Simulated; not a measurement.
# The stack of blue phosphorene under 2H-WSSe, shifted by two thirds of the diagonal under a gate, part 3 of 3

Aim: charge, voltage and capacitance of the stack of blue phosphorene under 2H-WSSe, shifted by two thirds of the diagonal in a field-effect set-up.

Plane-wave DFT, PBEsol-D3(BJ), built-in PAW.

So far. Step 8 (Gated layer, added electrons -11×10¹³ per cm², start …): Against the uncharged case this takes -7.61 V.

**9. Gated layer, added electrons 2×10¹³ per cm²**

Contents of input.yaml:

```yaml
crystal:
  lattice:
    - [3.1963523396, 0.0, 0.0]
    - [-1.5981761698, 2.7681223256, 0.0]
    - [0.0, 0.0, 45.5065712504]
  atoms:
    - { symbol: P, position: [0.6666666667, 0.3333333333, 0.4175221178] }
    - { symbol: P, position: [0.3333333333, 0.6666666667, 0.4450128327] }
    - { symbol: Se, position: [0.0, 0.0, 0.5112734596] }
    - { symbol: W, position: [0.6666666667, 0.3333333333, 0.5487440062] }
    - { symbol: S, position: [0.0, 0.0, 0.5824778822] }
  periodic: [true, true, false]
  symmetry: { detect: true }
total_charge: -0.017696
kpoints:
  mp_grid: { grid: [90, 90, 1] }
  band_path:
    path: [[0, 0, 0], [0.5, 0, 0], [0.33333333, 0.33333333, 0], [0, 0, 0]]
    npoints: 16
hamiltonian:
  xc: pbesol
  dispersion: d3bj
scf:
  occupations: { method: fermi_dirac, width: 0.02585 }
  convergence: { dr2_threshold: 1.0e-10 }
output:
  forces: true
  eigenvalues: true
  dos: { projected: true, e_range: [-3, 3], de: 0.01 }
  write_potential: true
  write_density: true
  volumetric_format: npy
  elf: true
external_charges:
  - { charge: 0, barrier: 10, axis: 3, height: 29.507, sigma: 0.25 }
  - { charge: 0.017696, axis: 3, height: 31.007, sigma: 0.42 }
```

Command:

```
$ dft run input.yaml --threads 4 --pin off --max-ram 12288MiB --backend cpu --events-out ev --progress --plain --runs-dir out
```

Numbers of over 12 decimals in the logs are rounded to 6 here.

Log:

```text
[...]
Crystal: 5 atoms, lattice volume = 402.637 Å³
Basis set: ecut = 420 eV, 7977 PW (Γ), exchange–correlation on 48×48×640 points (8 copies of the dense FFT grid, shifted against one another)
Bands: 29, of which v1, the nominal top of the filled ones, is band 23 counted from 1 (22 counted from 0)
Symmetry: 6 space group operations
[...]
k-points: 721 of 8100 (time reversal used)
[...]
--- Band table (eV; the first three rows and the last of 721) ---
  k-point 0: bands = [... 19 lower, -5.8152, -5.5666, -5.5666, -4.8529, -1.9115, -1.9115, -1.6956, -1.6956, ... 2 higher]
  k-point 1: bands = [... 19 lower, -5.8093, -5.5873, -5.5722, -4.8537, -1.9150, -1.9081, -1.7023, -1.6949, ... 2 higher]
  k-point 2: bands = [... 19 lower, -5.7936, -5.6477, -5.5889, -4.8564, -1.9254, -1.8982, -1.7226, -1.6935, ... 2 higher]
  k-point 720: bands = [... 19 lower, -7.6174, -7.5056, -7.4326, -4.9347, -3.8003, -3.0872, -1.9687, -0.9970, ... 2 higher]
[key lines of the parts left out:]
SCF converged after 17 iterations
Free energy (F): -18049.305084 eV
Fermi energy:    -3.823798 eV
```

Wall time 6.7 min (4 threads of Arm Neoverse V2, shared host); peak memory 5.3 GiB.

Against the uncharged case this takes +1.91 V.

**10. Gated layer, added electrons 6×10¹³ per cm²**

Changes to input.yaml since step 9:

```diff
@@ -13,3 +13,3 @@
   symmetry: { detect: true }
-total_charge: -0.017696
+total_charge: -0.053087
 kpoints:
@@ -35,2 +35,2 @@
   - { charge: 0, barrier: 10, axis: 3, height: 29.507, sigma: 0.25 }
-  - { charge: 0.017696, axis: 3, height: 31.007, sigma: 0.42 }
+  - { charge: 0.053087, axis: 3, height: 31.007, sigma: 0.42 }
```

Log:

```text
[...]
Crystal: 5 atoms, lattice volume = 402.637 Å³
Basis set: ecut = 420 eV, 7977 PW (Γ), exchange–correlation on 48×48×640 points (8 copies of the dense FFT grid, shifted against one another)
Bands: 29, of which v1, the nominal top of the filled ones, is band 23 counted from 1 (22 counted from 0)
Symmetry: 6 space group operations
[...]
k-points: 721 of 8100 (time reversal used)
[...]
--- Band table (eV; the first three rows and the last of 721) ---
  k-point 0: bands = [... 19 lower, -4.6356, -4.1001, -4.1001, -3.6915, -0.8603, -0.8603, -0.5489, -0.5489, ... 2 higher]
  k-point 1: bands = [... 19 lower, -4.6318, -4.1211, -4.1057, -3.6920, -0.8640, -0.8574, -0.5575, -0.5502, ... 2 higher]
  k-point 2: bands = [... 19 lower, -4.6212, -4.1828, -4.1224, -3.6936, -0.8750, -0.8488, -0.5826, -0.5536, ... 2 higher]
  k-point 720: bands = [... 19 lower, -6.3734, -6.2040, -6.0646, -3.8480, -2.3792, -2.0069, -0.8793, 0.0910, ... 2 higher]
[key lines of the parts left out:]
SCF converged after 16 iterations
Free energy (F): -18049.377570 eV
Fermi energy:    -2.361471 eV
```

It took 6.6 min on 4 threads; peak memory 5.3 GiB; 26 min of CPU time.

Against the uncharged case this takes +4.82 V.

**11. The series together**

This step: plane-wave DFT, PBEsol-D3(BJ), built-in PAW; charging by gates.

The potential behind each gate is read from every run and counted from the uncharged case.

Voltage on the gate against the layer's Fermi level, from the uncharged case. Gate voltage against added electrons:

| added electrons (10¹³ per cm²) | gate voltage (V) |
| --- | --- |
| -11.00 | -7.61 |
| -7.00 | -4.98 |
| -4.00 | -3.01 |
| -2.00 | -1.71 |
| -1.00 | -1.05 |
| 0.00 | 0 |
| 2.00 | 1.91 |
| 6.00 | 4.82 |

Charge step over voltage step between neighbouring densities. Total capacitance against added electrons:

| added electrons (10¹³ per cm²) | total capacitance (µF/cm²) |
| --- | --- |
| -9.00 | 2.43 |
| -5.50 | 2.45 |
| -3.00 | 2.45 |
| -1.50 | 2.43 |
| -0.50 | 1.53 |
| 1.00 | 1.68 |
| 4.00 | 2.20 |

Work function of the face away from the gate. Table of work function of the far face by added electrons:

| added electrons (1e13 /cm²) | work function of the far face (eV) |
| --- | --- |
| -11.00 | 5.10 |
| -7.00 | 5.09 |
| -4.00 | 5.10 |
| -2.00 | 5.11 |
| -1.00 | 5.11 |
| 0.00 | 4.72 |
| 2.00 | 4.30 |
| 6.00 | 4.29 |

By hand: 10¹³ electrons per cm² are 0.001 e/Å², which by Gauss's law end a field of 0.181 V/Å. At 11×10¹³ holes per cm² the field towards a gate is 1.990 V/Å, which over the 4.5 Å from the outer atoms would drop 8.96 V; the run needs 7.61 V.

**12. Varying the input**

This step: plane-wave DFT, PBEsol-D3(BJ), built-in PAW.

A run with a changed input: it repeats the earlier run at -1 × 10¹³ added electrons per cm² with scf.n_extra_bands to 4, scf.occupations.method from fermi_dirac to methfessel_paxton, scf.occupations.width from 0.02585 to 0.2 and kpoints.mp_grid.grid from [90, 90, 1] to [72, 72, 1].

input.yaml, the sections that differ from step 10:

```yaml
total_charge: 0.008848
kpoints:
  mp_grid: { grid: [72, 72, 1] }
scf:
  occupations: { method: methfessel_paxton, width: 0.2 }
  convergence: { dr2_threshold: 1.0e-10 }
  n_extra_bands: 4
output:
  forces: true
  eigenvalues: true
  write_potential: true
  write_density: true
  volumetric_format: npy
external_charges:
  - { charge: 0, barrier: 10, axis: 3, height: 29.507, sigma: 0.25 }
  - { charge: -0.008848, axis: 3, height: 31.007, sigma: 0.42 }
# crystal, hamiltonian: as in step 10
```

Log:

```text
[...]
Crystal: 5 atoms, lattice volume = 402.637 Å³
Basis set: ecut = 420 eV, 7977 PW (Γ), exchange–correlation on 48×48×640 points (8 copies of the dense FFT grid, shifted against one another)
Bands: 27, of which v1, the nominal top of the filled ones, is band 23 counted from 1 (22 counted from 0)
Symmetry: 6 space group operations
[...]
k-points: 469 of 5184 (time reversal used)
[...]
SCF iter   1: F=—  HF=-18049.701220 eV  |F-HF|=—  |Δ(HF+E_count)|=         —  Δρ=1.87e-2  dr2=2.10e0  ethr=3.10e-3  ⟨swp⟩=12.5  Hψ=95984  notcnv=0
[...]
SCF iter  14: F=-18049.178205 eV  HF=-18049.178205 eV  |F-HF|=3.27e-11  |Δ(HF+E_count)|=  5.57e-10  S|Δr|=    0.00e0  Δρ=6.13e-8  dr2=3.87e-11  ethr=1.00e-12  ⟨swp⟩=16.8  Hψ=117456  notcnv=0
SCF 1 converged in 14 iterations: F = -18049.178205 eV  dr2 = 3.87e-11
[...]
SCF converged after 14 iterations
Stability not checked: this state was not tested for a lower state beside it, because cold or Methfessel-Paxton smearing, or corrected tetrahedra, fill the levels in a way that the test cannot read (fill_not_monotonic; see scf.lower_state_search)
Free energy (F): -18049.178205 eV
[...]
Internal energy: -18049.179713 eV  (E = F + TS)
E sigma→0 (E₀):  -18049.178582 eV
Entropy (-TS):   0.001508 eV (0.302 meV/atom)
Fermi energy:    -5.682379 eV
[...]
--- Forces (eV/Å), atoms and charges each counted from 1 ---
  atom   1  P      0.00000000    -0.00000000     0.00336267
  atom   2  P      0.00000000     0.00000000     0.00194286
  atom   3  Se     0.00000000     0.00000000     0.01187401
  atom   4  W      0.00000000    -0.00000000    -0.00604603
  atom   5  S      0.00000000     0.00000000    -0.02763086
  external charge   1     0.00000000     0.00000000     0.01729604
  external charge   2     0.00000000     0.00000000    -0.00080087
  max |Σ_I F_I| component, the external charges' with the atoms': 2.18e-6 eV/Å
--- Band table (eV; the first three rows and the last of 469) ---
  k-point 0: bands = [... 19 lower, -6.7291, -6.6458, -6.6458, -5.7176, -2.7556, -2.7556, -2.6590, -2.6590]
  k-point 1: bands = [... 19 lower, -6.7194, -6.6752, -6.6545, -5.7192, -2.7615, -2.7486, -2.6648, -2.6528]
  k-point 2: bands = [... 19 lower, -6.7777, -6.6803, -6.6799, -5.7240, -2.7796, -2.7286, -2.6847, -2.6361]
  k-point 468: bands = [... 19 lower, -8.6638, -8.5642, -8.2547, -5.7811, -4.8525, -3.9328, -2.8225, -1.8438]
```

Elapsed: 3.4 min, on 4 threads; peak memory 3.5 GiB.

| quantity | this run | earlier run | difference |
| --- | --- | --- | --- |
| potential beyond the upper barrier and gate, less the barrier, from the Fermi level (eV) | 6.280 | 6.301 | -0.020 |

It moves by -0.0205 eV.

The change shows in the results, which are not taken further.

**13. Varying the input**

An input spoilt on purpose, to show how the run answers: it repeats the earlier run at -1 × 10¹³ added electrons per cm² with basis.ecutwfc to 80 eV, and scf.max_iter set to 60.

Changes to input.yaml since step 12:

```diff
@@ -15,3 +15,3 @@
 kpoints:
-  mp_grid: { grid: [72, 72, 1] }
+  mp_grid: { grid: [90, 90, 1] }
 hamiltonian:
@@ -20,5 +20,5 @@
 scf:
-  occupations: { method: methfessel_paxton, width: 0.2 }
+  occupations: { method: fermi_dirac, width: 0.02585 }
   convergence: { dr2_threshold: 1.0e-10 }
-  n_extra_bands: 4
+  max_iter: 60
 output:
@@ -32 +32,3 @@
   - { charge: -0.008848, axis: 3, height: 31.007, sigma: 0.42 }
+basis:
+  ecutwfc: "80 eV"
```

Log:

```text
Warning: basis.ecutwfc = 80 eV is below the records' recommended 420 eV, and the density's cutoff is lower with it unless basis.ecutrho_ratio is high enough to keep the records' density cutoff: compare with a run at a higher cutoff
Warning: basis.ecutrho_ratio = 7 (ecutrho = 560 eV), auto-derived: the least that external_charges[].sigma needs
basis.ecutrho_ratio = 7 (ecutrho = 560 eV), auto-derived: the least that external_charges[].sigma needs
[...]
Crystal: 5 atoms, lattice volume = 402.637 Å³
Basis set: ecut = 80 eV, 673 PW (Γ), exchange–correlation on 30×30×360 points (8 copies of the dense FFT grid, shifted against one another)
Bands: 28, of which v1, the nominal top of the filled ones, is band 23 counted from 1 (22 counted from 0)
Symmetry: 6 space group operations
[...]
k-points: 721 of 8100 (time reversal used)
[...]
SCF iter   1: F=—  HF=-17748.229887 eV  |F-HF|=—  |Δ(HF+E_count)|=         —  Δρ=2.17e-1  dr2=1.48e2  ethr=3.10e-3  ⟨swp⟩=16.2  Hψ=174134  notcnv=0
[...]
SCF iter  20: F=-17598.236267 eV  HF=-17598.236267 eV  |F-HF|=1.09e-11  |Δ(HF+E_count)|=  1.60e-10  Δρ=2.57e-8  dr2=4.38e-11  ethr=1.00e-12  ⟨swp⟩=22.8  Hψ=209678  notcnv=0
SCF 1 converged in 20 iterations: F = -17598.236267 eV  dr2 = 4.38e-11
[...]
SCF converged after 20 iterations
Free energy (F): -17598.236267 eV
[...]
Internal energy: -17598.235260 eV  (E = F + TS)
E sigma→0 (E₀):  -17598.235764 eV
Entropy (-TS):   -0.001008 eV (-0.202 meV/atom)
Fermi energy:    -13.946904 eV
[...]
--- Forces (eV/Å), atoms and charges each counted from 1 ---
  atom   1  P      0.00000000    -0.00000000     1.95201233
  atom   2  P      0.00000000     0.00000000     0.03293610
  atom   3  Se    -0.00000000     0.00000000    -7.91443438
  atom   4  W      0.00000000    -0.00000000     7.31016445
  atom   5  S     -0.00000000     0.00000000    -1.48935871
  external charge   1     0.00000000     0.00000000     0.11999405
  external charge   2     0.00000000     0.00000000    -0.01081275
  max |Σ_I F_I| component, the external charges' with the atoms': 5.01e-4 eV/Å
--- Band table (eV; the first three rows and the last of 721) ---
  k-point 0: bands = [... 19 lower, -15.2592, -14.4086, -14.0112, -14.0112, -13.7713, -13.7713, -12.6210, -11.9205, ... 1 higher]
  k-point 1: bands = [... 19 lower, -15.2421, -14.4036, -14.0221, -13.9873, -13.7140, -13.6498, -12.6083, -11.8919, ... 1 higher]
  k-point 2: bands = [... 19 lower, -15.2400, -14.4068, -14.0264, -14.0144, -13.5943, -13.4340, -12.5865, -11.8026, ... 1 higher]
  k-point 720: bands = [... 19 lower, -17.5668, -15.2775, -15.2242, -14.4157, -12.6167, -12.2270, -11.3270, -11.1358, ... 1 higher]
```

Elapsed: 60 s, on 4 threads; peak memory 0.84 GiB; 4 min of CPU time.

| quantity | this run | earlier run | difference |
| --- | --- | --- | --- |
| potential beyond the upper barrier and gate, less the barrier, from the Fermi level (eV) | 11.46 | 6.301 | 5.2 |

It moves by +5.16 eV.

The fault (a cutoff far too low) shows in the results, which are not taken further.

**14. What came out**

```json
{"gap with uncharged gates": "0.860 eV", "gate voltage at 11×10¹³ holes per cm²": "-7.61 V", "gate voltage at 6×10¹³ electrons per cm²": "+4.82 V", "total capacitance near 9×10¹³ holes per cm²": "2.43 µF/cm²"}
```

What this shows: Putting 11×10¹³ holes per cm² on the layer takes -7.61 V on the gate; how far the Fermi level moves against the bands is taken for single layers without spin and with an even electron count alone. Between the first holes and the first electrons the voltage runs over 2.95 V: the drop across the plates for that charge, plus the way of the Fermi level through the region of the 0.86 eV gap. The zero of the voltage lies where the smearing puts the uncharged Fermi level. Plates 4.5 Å apart would give 1.97 µF/cm² in vacuum; the computed total runs from 1.5 to 2.45 µF/cm². A value over that of the plates means that the screening charge has its centre outside the outer atoms; a low density of states works the other way. Few carriers sample few k-points, so the slopes at the lowest densities depend on the mesh and on the temperature. The gates are charged sheets behind model barriers, not atoms. Spin-orbit coupling is left out, which matters for the bands of elements this heavy. With this functional, D3(BJ) tends to leave the relaxed cell short of measured lattice constants, by some per cent.

[Logs are printed without paths, hosts, clocks, repeated set-up lines and the standing remarks that a program may print on its own settings, such as how far it seeks lower states.]

[Hosts, paths, dates, database ids (printed as entryN), source tags and the programs' standing remarks are cut or masked in the printed files.]

[Maps of the electrostatic potential energy from the program leave out the sawtooth potential of an applied field or a dipole correction, so their vacuum need not be flat; planar profiles and work functions include it.]
